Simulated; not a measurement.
**Is NbInSn in the AlB2 type a stable metal?**

The plan: relax NbInSn in the AlB2 type, check its phonons, and, if the lattice is stable, compute its Eliashberg function and ρ(T).

Method: DFT PBE, scalar-relativistic, plane waves, PAW.

Most raw output is cut from this account.

The structure was built from a prototype and need not be the compound's stable phase.

**1. Set-up**

It takes space group P-6m2 (No. 187, hexagonal). The conventional cell has a = 4.275 Å, b = 4.275 Å, c = 4.489 Å, α = 90.00°, β = 90.00°, γ = 120.00°. Nb has 6 In at 3.34 Å and 6 Sn at 3.34 Å nearest. Nearest to Sn lie 3 In at 2.47 Å and 6 Nb at 3.34 Å. Nearest to In lie 3 Sn at 2.47 Å and 6 Nb at 3.34 Å. Farther neighbours are not listed.

**2. Rough relaxation**

Large forces or a large pressure at the start call for a first relaxation with loose thresholds.

File input.yaml:

```yaml
crystal:
  lattice:
    - [4.27549, 0.0, 0.0]
    - [-2.13774, 3.70268, 0.0]
    - [0.0, 0.0, 4.48926]
  atoms:
    - { symbol: Nb, position: [0.0, 0.0, 0.0] }
    - { symbol: Sn, position: [0.33333333, 0.66666667, 0.5] }
    - { symbol: In, position: [0.66666667, 0.33333333, 0.5] }
kpoints:
  mp_grid: { grid: [6, 6, 4] }
hamiltonian:
  xc: pbe
scf:
  occupations: { method: gaussian, width: 0.1 }
output:
  forces: true
  stress: true
  eigenvalues: true
relax:
  adjacent_minimum: "off"
  f_tol: 0.05
  max_steps: 80
  cell: { stress_tol: 0.5 }
```

Launch:

```console
$ dft run input.yaml --threads 4 --pin off --max-ram 10240MiB --backend cpu --events-out ev --progress --plain --runs-dir out
```

Run time: 29 s. Hardware: 4 threads of Arm Neoverse N1, shared host; peak memory 0.43 GiB.

Relaxation path:

```tsv
step	energy less that of the first step (eV)	largest force component (eV/Å)	pressure (GPa)	volume (Å³)
1	0.0000	0.0000	8.16	71.07
2	-0.8483	0.0000	0.78	73.66
3	-1.2512	0.0000	-0.20	72.25
4	-1.6066	0.0000	-0.55	70.27
5	-1.9687	0.0000	-0.21	68.04
6	-2.3561	0.0000	0.67	65.78
7	-2.8253	0.0000	2.27	63.35
8	-3.0922	0.0000	-1.01	64.95
9	-3.1493	0.0000	0.18	64.15
10	-3.1504	0.0000	-0.02	64.25
11*	-3.1716	0.0000	0.55	64.25
12	-3.1730	0.0000	-0.07	64.74
13*	-3.1731	0.0000	-0.07	64.74
```

Relaxation steps marked * repeat the geometry before them on a plane-wave basis chosen anew for their cell, so energy and pressure can jump there.

Forces are held to the 12 operations that the run works with; a distortion that breaks them can't arise in this run.

```tsv
cell as run	before	after	change
a (Å)	4.275	5.028	+17.6 %
b (Å)	4.275	5.028	+17.6 %
c (Å)	4.489	2.957	-34.1 %
volume (Å³/atom)	23.69	21.58	-8.9 %
```

Final coordinates:

```xyz
3
Lattice="5.0280 0.0000 0.0000 -2.5140 4.3544 0.0000 0.0000 0.0000 2.9568" Properties=species:S:1:pos:R:3 pbc="T T T"
Nb    0.0000    0.0000    0.0000
Sn    0.0000    2.9029    1.4784
In    2.5140    1.4515    1.4784
```

This step gave:

| Quantity | Value |
| --- | --- |
| pressure | -0.06665 GPa |
| volume per atom | 21.58 Å³ |
| metallic on mesh | yes |
| gap on the k-mesh | 0 eV |

The largest force is now zero by symmetry and the largest stress component 0.17 GPa.

**3. Relaxing cell and atoms**

The structure is brought to rest under this functional.

input.yaml, the sections that differ from step 2:

```yaml
crystal:
  lattice:
    - [5.028032535, -3.3949e-06, 0.0]
    - [-2.5140133274, 4.3544056038, 0.0]
    - [0.0, 0.0, 2.9568440588]
  atoms:
    - { symbol: Nb, position: [0.0, 0.0, 0.0] }
    - { symbol: Sn, position: [0.3333333333, 0.6666666667, 0.5] }
    - { symbol: In, position: [0.6666666667, 0.3333333333, 0.5] }
kpoints:
  mp_grid: { grid: [9, 9, 10] }
relax:
  adjacent_minimum: "off"
  f_tol: 0.005
  max_steps: 80
  cell: { stress_tol: 0.05 }
# hamiltonian, scf, output: as in step 2
```

The job ended after 36 s (4 threads; peak memory 0.5 GiB; 2.2 min of CPU time).

Step by step:

```tsv
step	energy less that of the first step (eV)	largest force component (eV/Å)	pressure (GPa)	volume (Å³)
1	0.0000	0.0000	-0.71	64.74
2	-0.0042	0.0000	2.08	63.63
3	-0.0294	0.0000	-0.85	65.18
4	-0.0310	0.0000	0.19	64.42
5	-0.0312	0.0000	0.00	64.57
6	-0.0312	0.0000	0.00	64.57
```

The log counts 1 steps on a newly chosen plane-wave basis, not all of them marked here; energy and pressure can jump at such steps.

```tsv
conventional cell, symmetrised	before	after	change
a (Å)	5.028	5.083	+1.1 %
b (Å)	5.028	5.083	+1.1 %
c (Å)	2.957	2.885	-2.4 %
volume (Å³/atom)	21.58	21.52	-0.3 %
```

Final coordinates:

```xyz
3
Lattice="5.0834 0.0000 0.0000 -2.5417 4.4023 0.0000 0.0000 0.0000 2.8854" Properties=species:S:1:pos:R:3 pbc="T T T"
Nb    0.0000    0.0000    0.0000
Sn    0.0000    2.9349    1.4427
In    2.5417    1.4674    1.4427
```

This step gave:

```yaml
pressure: 0.003227 GPa
volume_per_atom: 21.52 Å³
```

The largest force is now zero by symmetry and the largest stress component 0.0080 GPa.

**4. Tight relaxation**

No force is left; the cell is relaxed once more with another smearing and tight thresholds.

File input.yaml:

```yaml
crystal:
  lattice:
    - [5.0833500161, -3.4323e-06, 0.0]
    - [-2.5416720356, 4.4023119664, 0.0]
    - [0.0, 0.0, 2.8853791853]
  atoms:
    - { symbol: Nb, position: [0.0, 0.0, 0.0] }
    - { symbol: Sn, position: [0.3333333333, 0.6666666667, 0.5] }
    - { symbol: In, position: [0.6666666667, 0.3333333333, 0.5] }
kpoints:
  mp_grid: { grid: [6, 6, 10] }
hamiltonian:
  xc: pbe
scf:
  occupations: { method: methfessel_paxton, width: 0.2 }
output:
  forces: true
  stress: true
  eigenvalues: true
relax:
  adjacent_minimum: "off"
  f_tol: 0.001
  max_steps: 60
  cell: { stress_tol: 0.01 }
```

It took 13 s on 4 threads; peak memory 0.46 GiB.

Little changed from the start: no atom moved by 0.005 Å and no cell edge by 0.1 %.

Numbers from this step:

| Quantity | Value |
| --- | --- |
| pressure | -6.20e-4 GPa |
| volume per atom | 21.51 Å³ |

The largest force is now zero by symmetry and the largest stress component 8.7e-4 GPa, small enough for phonons.

**5. Lattice stability: q 2×2×2, k 4×4×6**

Before any scattering is computed, the phonons show whether the structure is a minimum.

File input.yaml:

```yaml
crystal:
  lattice:
    - [5.080145999, -3.4301e-06, 0.0]
    - [-2.5400700289, 4.3995372051, 0.0]
    - [0.0, 0.0, 2.8872658822]
  atoms:
    - { symbol: Nb, position: [0.0, 0.0, 0.0] }
    - { symbol: Sn, position: [0.3333333333, 0.6666666667, 0.5] }
    - { symbol: In, position: [0.6666666667, 0.3333333333, 0.5] }
kpoints:
  mp_grid: { grid: [4, 4, 6] }
hamiltonian:
  xc: pbe
scf:
  occupations: { method: methfessel_paxton, width: 0.2 }
output:
  eigenvalues: true
phonons:
  method: dfpt
  qmesh: [2, 2, 2]
  temperatures: { t_max: 1000, t_step: 50 }
  qpath:
    path:
      - [[0.0, 0.0, 0.0], [0.5, 0.0, 0.0], [0.33333333, 0.33333333, 0.0], [0.0, 0.0, 0.0], [0.0, 0.0, 0.5], [0.5, 0.0, 0.5], [0.33333333, 0.33333333, 0.5], [0.0, 0.0, 0.5]]
      - [[0.5, 0.0, 0.5], [0.5, 0.0, 0.0]]
      - [[0.33333333, 0.33333333, 0.5], [0.33333333, 0.33333333, 0.0]]
    npoints: 10
```

Wall time 94 s (4 threads); peak memory 0.64 GiB; 5.9 min of CPU time.

Numbers from this step:

```yaml
share_of_imaginary_modes_in_the_plain_interpolation_between_solved_wavevectors: 0.0274
highest_frequency_solved_or_plainly_interpolated: 191.9 cm⁻¹
```

Solved on the 2×2×2 mesh alone; all other wavevectors are interpolated. Phonon branches along the path, in cm⁻¹:

```tsv
point	branch 1	branch 2	branch 3	branch 4	branch 5	branch 6	branch 7	branch 8	branch 9
Γ	0	0	0	31	68	72	72	158	158
halfway	-25	31	34	54	66	84	91	155	163
M	-49	34	46	47	88	102	106	149	168
halfway	-50	34	43	45	91	104	112	144	170
K	-52	37	42	42	95	102	126	134	172
halfway	-31	31	34	52	77	85	95	153	165
Γ	0	0	0	31	68	72	72	158	158
halfway	46	46	99	120	120	123	137	153	153
A	56	56	129	148	148	157	157	171	190
halfway	40	68	118	141	143	144	152	174	192
L	10	86	103	122	131	134	157	176	192
halfway	-16	94	101	121	127	128	158	177	191
H	-24	100	110	112	122	123	160	178	190
halfway	33	73	114	136	140	140	154	174	192
A	56	56	129	148	148	157	157	171	190
jump to L	10	86	103	122	131	134	157	176	192
halfway	33	65	93	104	113	128	140	146	163
M	-49	34	46	47	88	102	106	149	168
jump to H	-24	100	110	112	122	123	160	178	190
halfway	24	61	101	104	118	124	137	143	166
K	-52	37	42	42	95	102	126	134	172
```

Lowest modes at the softest wavevector of the mesh. The modes at q = (0.000, 0.500, 0.000) (shares of kinetic energy by element, %) (negative means imaginary):

```tsv
mode	frequency (cm⁻¹)	Nb %	Sn %	In %
1	-48.7	92	2	6
2	33.6	6	75	19
3	45.5	0	51	49
4	47.0	2	23	75
5	87.9	90	2	7
6	101.7	9	50	41
```

Displacements in mode 1 (-48.7 cm⁻¹), the largest set to 1, in the home cell:
```
Nb1  0.00  0.00  1.00
Sn2  0.00  0.00 -0.13
In3  0.00  0.00  0.23
```

Displacements in mode 5 (87.9 cm⁻¹), the largest set to 1, in the home cell:
```
Nb1  0.00  1.00  0.00
Sn2  0.00  0.15  0.00
In3  0.00 -0.25  0.00
```

Among the solved wavevectors the lowest mode, translations apart, is -48.7 cm⁻¹, imaginary.

**6. Phonons: q 3×3×2, k 6×6×8**

An imaginary mode on so few k-points may come from the sampling, so the phonons are repeated with another q and k mesh.

Edit input.yaml of step 5 so:

```diff
@@ -10,3 +10,3 @@
 kpoints:
-  mp_grid: { grid: [4, 4, 6] }
+  mp_grid: { grid: [6, 6, 8] }
 hamiltonian:
@@ -19,3 +19,3 @@
   method: dfpt
-  qmesh: [2, 2, 2]
+  qmesh: [3, 3, 2]
   temperatures: { t_max: 1000, t_step: 50 }
```

The job ended after 6.7 min (4 threads; peak memory 1.1 GiB; 26 min of CPU time).

This step gave:

| Item | Value |
| --- | --- |
| share of imaginary modes in the plain interpolation between solved wavevectors | 0.0455 |
| highest frequency, solved or plainly interpolated | 195.1 cm⁻¹ |

Solved on the 3×3×2 mesh alone; all other wavevectors are interpolated. The phonon branches at the labelled points (cm⁻¹):

```tsv
point	branch 1	branch 2	branch 3	branch 4	branch 5	branch 6	branch 7	branch 8	branch 9
Γ	0	0	0	28	65	72	72	159	159
halfway	-21	27	31	50	66	86	92	153	163
M	-18	31	43	47	86	94	98	148	167
halfway	22	23	36	47	79	92	110	142	170
K	-22	31	40	51	73	89	126	130	171
halfway	-17	27	28	48	75	85	97	151	165
Γ	0	0	0	28	65	72	72	159	159
halfway	-30	-30	54	54	113	123	140	152	152
A	-60	-60	50	50	146	146	153	170	195
halfway	26	32	62	100	128	142	149	174	192
L	-17	62	78	112	140	143	152	179	192
halfway	-31	82	89	117	131	137	157	178	190
H	-39	103	107	108	128	129	161	178	188
halfway	21	50	68	110	127	136	152	175	191
A	-60	-60	50	50	146	146	153	170	195
jump to L	-17	62	78	112	140	143	152	179	192
halfway	28	75	83	89	111	130	141	146	160
M	-18	31	43	47	86	94	98	148	167
jump to H	-39	103	107	108	128	129	161	178	188
halfway	-32	84	100	103	117	120	134	138	165
K	-22	31	40	51	73	89	126	130	171
```

Lowest modes at the softest wavevector of the mesh. Modes at q = (0.000, 0.000, 0.500), with each element's share of the kinetic energy (negative means imaginary):

```tsv
mode	frequency (cm⁻¹)	Nb %	Sn %	In %
1	-59.8	100	0	0
2	-59.8	100	0	0
3	49.5	0	53	47
4	49.5	0	53	47
5	145.5	0	47	53
6	145.5	0	47	53
```

Displacements in mode 2 (-59.8 cm⁻¹), the largest set to 1, in the home cell:
```
Nb1 -0.53  1.00  0.00
Sn2  0.00  0.00  0.00
In3  0.00  0.00  0.00
```

Displacements in mode 3 (49.5 cm⁻¹), the largest set to 1, in the home cell (x, y, z of the real part, then of the imaginary part):
```
Nb1  0.00  0.00  0.00  0.00  0.00  0.00
Sn2 -1.00  0.06  0.00  0.01  0.18  0.00
In3 -0.95  0.05  0.00  0.01  0.17  0.00
```

The modes has structure finer than the step of the table below, so its rows give means over 5 cm⁻¹, whole bins alone (the curve runs from -69.4 to 210 cm⁻¹). Peaks (cm⁻¹: height): In 23.8: 0.0179, 53.7: 0.0165, 67.8: 0.0187, 83.6: 0.0183, 113.5: 0.0142, 150.4: 0.0399, 162.8: 0.0399; Nb 78.3: 0.0535; Sn 25.6: 0.0207, 39.6: 0.0194, 62.5: 0.0195, 90.6: 0.0171, 162.8: 0.0399, 176.8: 0.0156, 189.1: 0.0182.

Phonopy on the run's constants, 13x13x19 mesh, Gaussian sigma 2.0 cm⁻¹. The modes by wavenumber; means over each step; values in 1/cm⁻¹/cell:

```tsv
wavenumber (cm⁻¹)	In	Nb	Sn
-65	0	2.1e-5	0
-60	0	3.4e-4	0
-55	3.9e-6	0.00105	3.9e-6
-50	1.1e-5	1.0e-3	1.1e-5
-45	4.2e-5	0.00202	4.2e-5
-40	7.2e-4	0.00271	7.4e-4
-35	0.00298	0.00229	0.00312
-30	0.00423	0.00125	0.00444
-25	0.00546	0.00206	0.00560
-20	0.00601	0.00247	0.00584
-15	0.00525	0.00345	0.00510
-10	0.00318	0.00275	0.00299
-5	0.00221	0.00120	0.00221
0	0.00143	5.0e-4	0.00148
5	0.00246	0.00112	0.00244
10	0.00542	0.00402	0.00517
15	0.00699	0.00574	0.00661
20	0.0123	0.00728	0.0123
25	0.0165	0.00546	0.0193
30	0.0100	0.00482	0.0140
35	0.00844	0.00726	0.0106
40	0.00780	0.0110	0.0171
45	0.00803	0.0106	0.00871
50	0.0111	0.0103	0.00511
55	0.0141	0.0176	0.00760
60	0.00898	0.0214	0.0140
65	0.0129	0.0234	0.0154
70	0.0145	0.0295	0.0103
75	0.0116	0.0450	0.0129
80	0.0140	0.0511	0.0142
85	0.0170	0.0431	0.0149
90	0.0154	0.0293	0.0165
95	0.0147	0.0308	0.0163
100	0.0137	0.0278	0.0146
105	0.00944	0.0227	0.0102
110	0.0123	0.0254	0.0103
115	0.0123	0.0258	0.0112
120	0.00741	0.0227	0.00770
125	0.00931	0.0225	0.0102
130	0.0163	0.0204	0.0117
135	0.0219	0.0139	0.0164
140	0.0259	0.00970	0.0243
145	0.0322	0.00593	0.0325
150	0.0386	0.00466	0.0316
155	0.0354	0.00252	0.0302
160	0.0370	0.00347	0.0354
165	0.0352	0.00351	0.0313
170	0.0226	0.00122	0.0127
175	0.0170	0.00209	0.0129
180	0.00593	0.00109	0.00767
185	0.00136	0.00112	0.0140
190	0.00171	0.00111	0.0160
195	6.2e-4	1.9e-4	0.00387
200	2.5e-5	8.0e-7	8.9e-5
205	0	0	0
```

No LO-TO term; unit eigenvectors of the mass-weighted matrix. The modes at Γ (shares of kinetic energy by element, %):

```tsv
mode	frequency (cm⁻¹)	symmetry	Nb %	Sn %	In %
1	0.0	unnamed	28	36	35
2	0.0	unnamed	28	36	35
3	0.0	unnamed	28	36	35
4	27.7	A2''	2	57	41
5	64.6	A2''	70	7	23
6	72.1	E'	71	17	12
7	72.1	E'	71	17	12
8	159.2	E'	0	47	53
9	159.2	E'	0	47	53
```

Displacements in mode 4 (27.7 cm⁻¹), the largest set to 1:
```
Nb1  0.00  0.00 -0.20
Sn2  0.00  0.00  1.00
In3  0.00  0.00 -0.87
```

Displacements in mode 9 (159.2 cm⁻¹), the largest set to 1:
```
Nb1  0.00 -0.05  0.00
Sn2  0.00 -0.93  0.00
In3  0.00  1.00  0.00
```

Among the solved wavevectors the lowest mode, translations apart, is -59.8 cm⁻¹, imaginary.

**7. Outcome**

* phonon run of the rows without a label of their own: PBE, q 3×3×2, k 6×6×8
* softest mode on the q mesh: -59.8 cm⁻¹ at q = (0, 0, 0.5)
* highest frequency, solved or plainly interpolated: 195 cm⁻¹

**Reading.** The lattice is dynamically unstable at this level: a mode at q = (0, 0, 0.5) is imaginary, 59.8i cm⁻¹, so no harmonic coupling constant or resistivity is defined for this structure. These meshes are coarse, and single modes of a metal can move by tens of cm⁻¹ with the k mesh. The coarser mesh found an imaginary mode at another wavevector, which this mesh lacks. The phonon runs are not spin-polarised. The structure was built by hand as an ordered model, and its stability against other phases was not tested.

[Logs are printed without paths, hosts, clocks, repeated set-up lines and the standing remarks that a program may print on its own settings, such as how far it seeks lower states.]

[Hosts, paths, dates, database ids (printed as entryN), source tags and the programs' standing remarks are cut or masked in the printed files.]
